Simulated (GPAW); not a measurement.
## Zn K ELNES/XANES of NaLiZnS2 (P3m1) from DFT

Aim: the near-edge shape at the Zn K edge of NaLiZnS2 (P3m1), and what the core hole does to it.

Program: GPAW 26.7.0. Level of theory: X-ray absorption from dipole matrix elements to empty bands, plane-wave PAW LDA. Results are calculated unless marked as measured.

## Step 1: The structure

It takes space group P3m1 (No. 156, trigonal). Conventional cell: a = 3.982 Å, b = 3.982 Å, c = 6.824 Å, α = 90.00°, β = 90.00°, γ = 120.00°. Nearest to Zn lie 4 S at 2.32 to 2.45 Å. Nearest to S lie 1 Zn at 2.32 Å and 3 Li at 2.37 Å and 3 Na at 2.84 Å. S has 3 Zn at 2.45 Å and 1 Li at 2.57 Å and 3 Na at 3.04 Å nearest. Na has 6 S at 2.84 to 3.04 Å nearest. Nearest to Li lie 4 S at 2.37 to 2.57 Å. Farther neighbours and most contacts between anions are not listed.

As a file:

```xyz
5
Lattice="3.9821 0.0000 0.0000 -1.9910 3.4486 0.0000 0.0000 0.0000 6.8239" Properties=species:S:1:pos:R:3 pbc="T T T"
Zn    1.9910    1.1495    4.1737
S     1.9910    1.1495    1.8543
S     0.0000    2.2990    5.0074
Na    0.0000    0.0000    0.1785
Li    0.0000    2.2990    2.4337
```

## Step 2: Ground state of the crystal

A plain self-consistent run shows whether there is a gap, which decides the set-up of the core-hole run.

Contents of scf.py:

```python
import numpy as np
from ase import Atoms
from ase.parallel import parprint, paropen
from gpaw import GPAW, PW, FermiDirac, Mixer, MixerDif, setup_paths
from gpaw.test import gen
setup_paths.insert(0, '.')
gen('Zn', name='nch1s', xcname='LDA', corehole=(1, 0, 0), write_xml=True)
from gpaw.mpi import world
world.barrier()

atoms = Atoms('ZnS2NaLi',
    cell=[[3.9820563, 0, 0],
     [-1.99102815, 3.44856191, 0],
     [0, 0, 6.82385]],
    scaled_positions=[[0.66666667, 0.33333333, 0.611634],
     [0.66666667, 0.33333333, 0.271743],
     [0.33333333, 0.66666667, 0.733812],
     [0, 0, 0.026164],
     [0.33333333, 0.66666667, 0.356647]],
    pbc=True)
atoms.calc = calc = GPAW(legacy_gpaw=True, mode=PW(500, force_complex_dtype=True), xc='LDA', setups={0: 'nch1s'},
    kpts={'size': (7, 7, 4), 'gamma': True}, occupations=FermiDirac(0.05),
    charge=0, mixer=Mixer(0.1, 5, 50), maxiter=150,
    convergence={'density': 0.0001, 'eigenstates': 1e-6}, txt='scf.txt')
energy = atoms.get_potential_energy() + calc.get_reference_energy()
ef = calc.get_fermi_level()
out = dict(energy=energy, fermi=ef, forces=atoms.get_forces().tolist())
parprint(f'all-electron energy {energy:.4f} eV, Fermi level {ef:.4f} eV')
ev = np.array([[calc.get_eigenvalues(k, s) for k in range(len(calc.get_ibz_k_points()))] for s in range(calc.get_number_of_spins())])
out['homo'], out['lumo'], out['counts'] = ev[ev < ef].max(), ev[ev > ef].min(), sorted(set((ev < ef).sum((0, 2)).tolist()))
out['filled'] = (ev[:, 0] < ef).sum(1).tolist()
import json
with paropen('out.json', 'w') as f:
    json.dump(out, f)
```

Run with:

```
> OMP_NUM_THREADS=1 mpirun -n 4 gpaw python scf.py
```

Numbers of over 12 decimals in the logs are rounded to 6 here.

Log:

```text
Input parameters:
  convergence: {density: 0.0001,
                eigenstates: 1e-06}
  kpts: {gamma: True,
         size: (7, 7, 4)}
  maxiter: 150
  mixer: {backend: pulay,
          beta: 0.1,
          method: separate,
          nmaxold: 5,
          weight: 50}
  mode: {ecut: 500.0,
         force_complex_dtype: True,
         name: pw}
  occupations: {fixmagmom: False,
                name: fermi-dirac,
                width: 0.05}
  setups: {0: nch1s}

Initialize ...

[... PAW data sets ...]

Reference energy: -75035.386931  # eV

Spin-paired calculation

[... convergence settings ...]
Symmetries present (total): 2
  [... symmetry matrices ...]

196 k-points: 7 x 7 x 4 Monkhorst-Pack grid + [0.000000,0.000000,1/8]
60 k-points in the irreducible part of the Brillouin zone
       k-points in crystal coordinates                weights
   0:     0.00000000    0.00000000    0.00000000          1/196
   1:     0.00000000    0.00000000    0.25000000          2/196
   2:     0.00000000    0.00000000    0.50000000          1/196
   3:     0.00000000    0.14285714   -0.25000000          2/196
   4:     0.00000000    0.14285714    0.00000000          2/196
   5:     0.00000000    0.14285714    0.25000000          2/196
   6:     0.00000000    0.14285714    0.50000000          2/196
   7:     0.00000000    0.28571429   -0.25000000          2/196
   8:     0.00000000    0.28571429    0.00000000          2/196
   9:     0.00000000    0.28571429    0.25000000          2/196
          ...
  59:     0.42857143    0.42857143    0.50000000          4/196

Wave functions: Plane wave expansion
  Cutoff energy: 500.000 eV
  Number of coefficients (min, max): 2362, 2400
  Pulay-stress correction: 0.000000 eV/Ang^3 (de/decut=0.000000)
  Using FFTW library
  Wavefunction extrapolation:
    Improved wavefunction reuse through dual PAW basis

Occupation numbers: Fermi-Dirac:
  width: 0.0500  # eV

Eigensolver
   Davidson(niter=2)

Densities:
  Coarse grid: 21*21*36 grid
  Fine grid: 42*42*72 grid
  Total Charge: 0.000000

Density mixing:
  Method: separate
  Backend: pulay
  Linear mixing parameter: 0.1
  old densities: 5
  Width of damping distribution: 1.1
  Damping of long wavelength oscillations: 50

[... Hamiltonian set-up ...]
Number of atoms: 5
Number of atomic orbitals: 28
Number of bands in calculation: 24
Number of valence electrons: 32
Bands to converge: occupied

... initialized

Initializing position-dependent things.

Density initialized from atomic densities
Creating initial wave functions:
  24 bands from LCAO basis set

         S

             Zn
         Li
             S

       Na

Atomic positions and initial magnetic moments

Positions:
   0 Zn     1.991028    1.149521    4.173699    ( 0.0000,  0.0000,  0.0000)
   1 S      1.991028    1.149521    1.854333    ( 0.0000,  0.0000,  0.0000)
   2 S     -0.000000    2.299041    5.007423    ( 0.0000,  0.0000,  0.0000)
   3 Na     0.000000    0.000000    0.178539    ( 0.0000,  0.0000,  0.0000)
   4 Li    -0.000000    2.299041    2.433706    ( 0.0000,  0.0000,  0.0000)

Unit cell:
           periodic     x           y           z      points  spacing
  1. axis:    yes    3.982056    0.000000    0.000000    21     0.1642
  2. axis:    yes   -1.991028    3.448562    0.000000    21     0.1642
  3. axis:    yes    0.000000    0.000000    6.823850    36     0.1896

  Lengths:   3.982056   3.982056   6.823850
  Angles:   90.000000  90.000000 120.000000

Effective grid spacing dv^(1/3) = 0.1807

iter:   1   -21.162987
iter:   2   -20.900440   -0.97  -1.15
iter:   3   -20.306084   -1.21  -1.22
iter:   4   -20.285659   -1.85  -1.47
iter:   5   -20.285988   -1.92  -1.57
iter:   6   -20.246693   -2.65  -2.10
iter:   7   -20.242849   -2.94  -2.23
iter:   8   -20.242801c  -4.50  -2.66
iter:   9   -20.242480c  -4.76  -2.76
iter:  10   -20.242327c  -4.92  -3.07
iter:  11   -20.242318c  -6.28c -3.43
iter:  12   -20.242306c  -5.49  -3.48
iter:  13   -20.242300c  -6.51c -3.91
iter:  14   -20.242300c  -7.76c -4.05c

Converged after 14 iterations.

Dipole moment: (0.529064, -0.305455, -1.940029) |e|*Ang

Energy contributions relative to reference atoms: (reference = -75035.386931)

Kinetic:        +18.277187
Potential:      -17.054705
External:        +0.000000
XC:             -21.483221
Entropy (-ST):   -0.000000
Local:           +0.018439
SIC:             +0.000000
--------------------------
Free energy:    -20.242300
Extrapolated:   -20.242300

Showing only first 2 kpts
 Kpt  Band  Eigenvalues  Occupancy
  0    14      2.14345    2.00000
  0    15      2.14345    2.00000
  0    16      3.70527    0.00000
  0    17      6.74819    0.00000

  1    14      2.10635    2.00000
  1    15      2.10635    2.00000
  1    16      4.17861    0.00000
  1    17      6.97533    0.00000

Fermi level: 2.96822

Gap: 1.562 eV
Transition (v -> c):
  (s=0, k=0, n=15, [0.00, 0.00, 0.00]) -> (s=0, k=0, n=16, [0.00, 0.00, 0.00])
No difference between direct/indirect transitions

Forces in eV/Ang:
  0 Zn    0.00000   -0.00000   -0.05885
  1 S     0.00000    0.00000    0.23535
  2 S     0.00000   -0.00000   -0.24201
  3 Na    0.00000   -0.00000    0.03887
  4 Li    0.00000   -0.00000    0.01546
Scalar-relativistic atomic LDA calculation for Zn (Zinc, Z=30)
Core hole in 1s state (1s occupation: 2.0)
600 radial gridpoints.
|------------------------------------------------|
|------------------------------------------------|
[... the atom generator's iteration count ...]

Energy contributions:
-------------------------
Kinetic:    +1820.136505
XC:           -68.759408
Potential:  -3544.299429
-------------------------
Total:      -1792.922333

state      eigenvalue         ekin         rmax
-----------------------------------------------
1s^2.0 :  -349.206168   449.580746        0.033
2s^2.0 :   -42.473795    85.129008        0.190
2p^6.0 :   -36.877768    83.147768        0.152
3s^2.0 :    -4.724967    18.930386        0.589
3p^6.0 :    -3.060180    16.736648        0.592
3d^10.0:    -0.383140    11.061255        0.564
4s^2.0 :    -0.228494     1.468588        2.078
4p^0.0 :    -0.045217     0.573191        3.031
-----------------------------------------------
(units: Bohr and Hartree)

Generating PAW setup
Kinetic energy of the core from tauc = 1724.019189
Cutoffs:
rc(s)=2.430
rc(p)=2.400
rc(d)=2.230
rc(vbar)=2.260
rc(comp)=2.200
rc(nct)=2.430

Kinetic energy of the core states: 1706.586777
Charge: 0.0
Core electrons: 18.0
Valence electrons: 12.0
Pseudo-core charge: 0.107007
Shape function alpha=2.066
Pseudo-electron charge 3.914685
state    eigenvalue         norm
--------------------------------
4s(2) :    -0.228494     1.130383
*s    :     0.771506
4p(0) :    -0.045217     1.008310
*p    :     0.954783
3d(10):    -0.383140     0.154691
*d    :     0.616860
--------------------------------

Diagonalizing with gridspacing h=0.050

state   all-electron     PAW
-------------------------------
4s:      -0.228494    -0.228671
4p:      -0.045217    -0.045275
3d:      -0.383140    -0.383726
*f:                    0.072913
-------------------------------
all-electron energy -75055.6292 eV, Fermi level 2.9682 eV
```

It took 15 s on 4 MPI ranks of Intel Xeon Platinum 8488C (Sapphire Rapids), shared host; peak memory 0.22 GiB; 61 s of CPU time.

The mesh shows a gap of 1.56 eV, so the hole is first treated in a charged cell, without the excited electron.

## Step 3: Spectrum without a core hole, Zn atom 1

This cheap baseline ignores the attraction of the hole: it shows the absorber's empty states as they are in the ground state. The data set with a hole of occupation 0 only carries the core orbital.

The absorber has 1 S at 2.32 Å and 3 S at 2.45 Å (distorted tetrahedral, site symmetry 3m).

Contents of xas.py:

```python
import numpy as np
from ase import Atoms
from ase.parallel import parprint, paropen
from gpaw import GPAW, PW, FermiDirac, Mixer, MixerDif, setup_paths
from gpaw.test import gen
setup_paths.insert(0, '.')
gen('Zn', name='nch1s', xcname='LDA', corehole=(1, 0, 0), write_xml=True)
from gpaw.mpi import world
world.barrier()

atoms = Atoms('ZnS2NaLi',
    cell=[[3.9820563, 0, 0],
     [-1.99102815, 3.44856191, 0],
     [0, 0, 6.82385]],
    scaled_positions=[[0.66666667, 0.33333333, 0.611634],
     [0.66666667, 0.33333333, 0.271743],
     [0.33333333, 0.66666667, 0.733812],
     [0, 0, 0.026164],
     [0.33333333, 0.66666667, 0.356647]],
    pbc=True)
atoms.calc = calc = GPAW(legacy_gpaw=True, mode=PW(500, force_complex_dtype=True), xc='LDA', setups={0: 'nch1s'},
    kpts={'size': (7, 7, 4), 'gamma': True}, occupations=FermiDirac(0.02),
    charge=0, mixer=Mixer(0.1, 5, 50), maxiter=150,
    convergence={'density': 0.0001, 'eigenstates': 1e-6}, txt='scf.txt')
energy = atoms.get_potential_energy() + calc.get_reference_energy()
ef = calc.get_fermi_level()
out = dict(energy=energy, fermi=ef, forces=atoms.get_forces().tolist())
parprint(f'all-electron energy {energy:.4f} eV, Fermi level {ef:.4f} eV')
ev = np.array([[calc.get_eigenvalues(k, s) for k in range(len(calc.get_ibz_k_points()))] for s in range(calc.get_number_of_spins())])
out['homo'], out['lumo'], out['counts'] = ev[ev < ef].max(), ev[ev > ef].min(), sorted(set((ev < ef).sum((0, 2)).tolist()))
out['filled'] = (ev[:, 0] < ef).sum(1).tolist()

from ase.units import Ha
from gpaw.xas import dipole_matrix_elements
nb = int(calc.get_number_of_electrons() / 2) + 59
top, nb = nb, nb + 8 + nb // 12
nscf = calc.fixed_density(kpts={'size': (6, 6, 3), 'gamma': True}, nbands=nb,
    convergence={'bands': top, 'eigenstates': 5e-3}, maxiter=60, txt='nscf.txt')
cell = atoms.cell.array
ops = [cell.T @ U.T @ np.linalg.inv(cell.T) for U in nscf.wfs.kd.symmetry.op_scc]
filled = [16]  # bands filled in the ground state, by spin
E = np.arange(-25, 34, 0.1)
fwhm = np.interp(E, [4, 25], [1.67, 3.5])
Y, X, zero, highest = 0, 0, 1e9, 1e9
for spin in range(nscf.get_number_of_spins()):
    wfs = nscf.wfs
    mine = wfs.bd.get_slice()  # this rank's bands
    A = dipole_matrix_elements(wfs.setups[0])
    eps = np.zeros((wfs.kd.nibzkpts, nb))
    d = np.zeros((3, A.shape[1], wfs.kd.nibzkpts, nb), complex)
    for kpt in wfs.kpt_u:
        if kpt.s == spin and 0 in kpt.P_ani:
            eps[kpt.k, mine] = kpt.eps_n * Ha
            d[:, :, kpt.k, mine] = (kpt.weight * wfs.nspins / 2) ** 0.5 * np.inner(A, kpt.P_ani[0])
    world.sum(eps)
    world.sum(d)
    T = np.einsum('amkn,bmkn->abkn', d, d.conj()).real
    T = sum(np.einsum('ai,ijkn,bj->abkn', R, T, R) for R in ops) / len(ops)
    empty = np.ones_like(eps, bool) & (np.arange(nb) >= filled[spin])
    zero, highest = min(zero, eps[empty].min()), min(highest, eps[:, top - 1].min())
    lines = [(eps, T, empty)] if spin == 0 else lines + [(eps, T, empty)]
for eps, T, empty in lines:
    f = np.einsum('aakn->akn', T).reshape(3, -1)
    x = eps.ravel() - zero
    w = np.interp(x, E, fwhm) / 2.35482
    g = np.exp(-0.5 * ((E[:, None] - x) / w) ** 2) / (w * (2 * np.pi) ** 0.5)
    Y = Y + (f * empty.ravel()) @ g.T
    X = X + (f * ~empty.ravel()) @ g.T
out.update(E=E.round(2).tolist(), xas=Y.tolist(), xes=X.tolist(), zero=zero, valid=highest - zero, nk=len(eps), nb=nb)
for i in range(0, len(E), 10):
    parprint(f'{E[i]:7.2f}', *(f'{v:10.3e}' for v in Y[:, i]))
import json
with paropen('out.json', 'w') as f:
    json.dump(out, f)
```

Run with:

```
> OMP_NUM_THREADS=1 mpirun -n 4 gpaw python xas.py
```

Log:

```text
Input parameters:
  convergence: {density: 0.0001,
                eigenstates: 1e-06}
  kpts: {gamma: True,
         size: (7, 7, 4)}
  maxiter: 150
  mixer: {backend: pulay,
          beta: 0.1,
          method: separate,
          nmaxold: 5,
          weight: 50}
  mode: {ecut: 500.0,
         force_complex_dtype: True,
         name: pw}
  occupations: {fixmagmom: False,
                name: fermi-dirac,
[...]
*d    :     0.616860
--------------------------------

Diagonalizing with gridspacing h=0.050

state   all-electron     PAW
-------------------------------
4s:      -0.228494    -0.228671
4p:      -0.045217    -0.045275
3d:      -0.383140    -0.383726
*f:                    0.072913
-------------------------------
all-electron energy -75055.6292 eV, Fermi level 3.1114 eV
[...]
32.00  1.272e-07  1.272e-07  1.573e-07
  33.00  1.332e-07  1.332e-07  1.408e-07
[key lines of the parts left out:]
Converged after 14 iterations.
Dipole moment: (0.529064, -0.305455, -1.940029) |e|*Ang
Free energy:    -20.242300
Fermi level: 3.11138
```

It took 31 s on 4 MPI ranks; peak memory 0.29 GiB.

The Zn K spectrum, Zn atom 1, no core hole (energy from the lowest empty level; intensity scaled to a mean of 1 over the first 20 eV; polarised curves are means over the symmetry-equivalent atoms):

```tsv
E (eV)	isotropic	ε ⊥ c	ε ∥ c
-2.0	0.00	0.00	0.00
-1.5	0.00	0.00	0.00
-1.0	0.00	0.00	0.00
-0.5	0.01	0.00	0.01
0.0	0.02	0.01	0.03
0.5	0.06	0.06	0.07
1.0	0.14	0.14	0.14
1.5	0.24	0.25	0.22
2.0	0.36	0.39	0.32
2.5	0.52	0.55	0.47
3.0	0.72	0.75	0.66
3.5	0.93	0.97	0.86
4.0	1.17	1.25	0.99
4.5	1.39	1.57	1.04
5.0	1.53	1.77	1.05
5.5	1.47	1.68	1.05
6.0	1.27	1.38	1.05
6.5	1.06	1.07	1.03
7.0	0.93	0.89	1.02
7.5	0.90	0.82	1.04
8.0	0.92	0.82	1.13
8.5	1.00	0.86	1.27
9.0	1.11	0.95	1.43
9.5	1.22	1.06	1.52
10.0	1.29	1.18	1.51
10.5	1.31	1.25	1.41
11.0	1.28	1.29	1.27
11.5	1.23	1.29	1.12
12.0	1.19	1.27	1.03
12.5	1.17	1.26	0.99
13.0	1.18	1.25	1.02
13.5	1.19	1.24	1.08
14.0	1.19	1.21	1.14
14.5	1.17	1.16	1.19
15.0	1.14	1.11	1.21
15.5	1.11	1.08	1.18
16.0	1.09	1.08	1.12
16.5	1.07	1.08	1.04
17.0	1.06	1.09	0.98
17.5	1.03	1.08	0.93
18.0	0.99	1.05	0.89
18.5	0.95	0.99	0.85
19.0	0.90	0.94	0.82
19.5	0.86	0.90	0.79
20.0	0.84	0.87	0.78
20.5	0.84	0.86	0.79
21.0	0.85	0.87	0.82
21.5	0.87	0.88	0.86
22.0	0.90	0.90	0.91
22.5	0.93	0.92	0.95
23.0	0.96	0.94	0.99
23.5	0.99	0.97	1.02
24.0	1.01	0.99	1.04
24.5	1.02	1.01	1.05
25.0	1.03	1.02	1.06
25.5	1.05	1.04	1.08
26.0	1.07	1.06	1.11
26.5	1.10	1.08	1.15
27.0	1.12	1.09	1.20
27.5	1.14	1.09	1.24
28.0	1.14	1.07	1.28
28.5	1.12	1.02	1.30
29.0	1.08	0.97	1.29
29.5	1.03	0.91	1.26
30.0	0.97	0.85	1.21
30.5	0.92	0.81	1.14
31.0	0.88	0.78	1.08
31.5	0.85	0.77	1.01
32.0	0.83	0.77	0.95
```

Main maxima below 30 eV (height): 5.2 eV (1.53), 10.4 eV (1.31) and 27.8 eV (1.14). A K edge sees empty p states on the absorber.

The same matrix elements for filled bands give the Zn K emission of Zn atom 1 (ground-state approximation; energy from the lowest empty level, largest value 1):

```tsv
E (eV)	emission
-24.00	0.00
-23.25	0.00
-22.50	0.00
-21.75	0.00
-21.00	0.00
-20.25	0.00
-19.50	0.00
-18.75	0.00
-18.00	0.00
-17.25	0.00
-16.50	0.00
-15.75	0.00
-15.00	0.01
-14.25	0.04
-13.50	0.10
-12.75	0.13
-12.00	0.08
-11.25	0.02
-10.50	0.00
-9.75	0.00
-9.00	0.01
-8.25	0.02
-7.50	0.03
-6.75	0.05
-6.00	0.12
-5.25	0.27
-4.50	0.61
-3.75	0.96
-3.00	0.92
-2.25	0.52
-1.50	0.16
-0.75	0.02
0.00	0.00
0.75	0.00
1.50	0.00
2.25	0.00
3.00	0.00
```

Emission maxima: -12.8 eV (0.13) and -3.4 eV (1.00).

## Step 4: Supercell without a hole, the energy reference

The photon energy needs a difference of total energies, so the cell and mesh of the coming hole run are first run without a hole.

scf.py: that of step 2 with these lines changed.

```diff
@@ -10,14 +10,24 @@
 
-atoms = Atoms('ZnS2NaLi',
-    cell=[[3.9820563, 0, 0],
-     [-1.99102815, 3.44856191, 0],
-     [0, 0, 6.82385]],
-    scaled_positions=[[0.66666667, 0.33333333, 0.611634],
-     [0.66666667, 0.33333333, 0.271743],
-     [0.33333333, 0.66666667, 0.733812],
-     [0, 0, 0.026164],
-     [0.33333333, 0.66666667, 0.356647]],
+atoms = Atoms('Zn3S6Na3Li3',
+    cell=[[0, 0, -6.82385],
+     [5.97308445, 3.44856191, 0],
+     [0, -6.89712383, 0]],
+    scaled_positions=[[0.388366, 0.33333333, 0],
+     [0.388366, 0.66666667, 0.66666667],
+     [0.388366, 0, 0.33333333],
+     [0.728257, 0.33333333, 0],
+     [0.728257, 0.66666667, 0.66666667],
+     [0.728257, 0, 0.33333333],
+     [0.266188, 0, 0.66666667],
+     [0.266188, 0.33333333, 0.33333333],
+     [0.266188, 0.66666667, 0],
+     [0.973836, 0, 0],
+     [0.973836, 0.33333333, 0.66666667],
+     [0.973836, 0.66666667, 0.33333333],
+     [0.643353, 0, 0.66666667],
+     [0.643353, 0.33333333, 0.33333333],
+     [0.643353, 0.66666667, 0]],
     pbc=True)
 atoms.calc = calc = GPAW(legacy_gpaw=True, mode=PW(500, force_complex_dtype=True), xc='LDA', setups={0: 'nch1s'},
-    kpts={'size': (7, 7, 4), 'gamma': True}, occupations=FermiDirac(0.05),
+    kpts={'size': (3, 3, 3), 'gamma': True}, occupations=FermiDirac(0.02),
     charge=0, mixer=Mixer(0.1, 5, 50), maxiter=150,
```

Run with:

```
> OMP_NUM_THREADS=1 mpirun -n 4 gpaw python scf.py
```

Log:

```text
Input parameters:
  convergence: {density: 0.0001,
                eigenstates: 1e-06}
  kpts: {gamma: True,
         size: (3, 3, 3)}
  maxiter: 150
  mixer: {backend: pulay,
          beta: 0.1,
          method: separate,
          nmaxold: 5,
          weight: 50}
  mode: {ecut: 500.0,
         force_complex_dtype: True,
         name: pw}
  occupations: {fixmagmom: False,
                name: fermi-dirac,
[...]
*s    :     0.771506
4p(0) :    -0.045217     1.008310
*p    :     0.954783
3d(10):    -0.383140     0.154691
*d    :     0.616860
--------------------------------

Diagonalizing with gridspacing h=0.050

state   all-electron     PAW
-------------------------------
4s:      -0.228494    -0.228671
4p:      -0.045217    -0.045275
3d:      -0.383140    -0.383726
*f:                    0.072913
-------------------------------
all-electron energy -225166.8814 eV, Fermi level 3.1126 eV
[key lines of the parts left out:]
Converged after 15 iterations.
Dipole moment: (-0.000001, 0.000001, -5.818189) |e|*Ang
Free energy:    -60.720630
Fermi level: 3.11262
```

Elapsed: 38 s, on 4 MPI ranks; peak memory 0.34 GiB; 2.5 min of CPU time.

Reference energy: -225166.881 eV with the cores included.

[end of part 1 of 3]

[Banner, clock and machine lines of the logs are left out without a mark of their own.]

[Logs are printed without paths, hosts, clocks, repeated set-up lines and the standing remarks that a program may print on its own settings, such as how far it seeks lower states.]

[Hosts, paths, dates, database ids (printed as entryN), source tags and the programs' standing remarks are cut or masked in the printed files.]

[Lists of maxima count a maximum above −3 eV only where it reaches 4 % of the highest in the window and stands out from its surroundings by 2 % of it (1.5 % where it reaches 55 %); shoulders and weaker maxima are passed over, and of the rest the first, up to two pre-edge ones and the few strongest are named.]
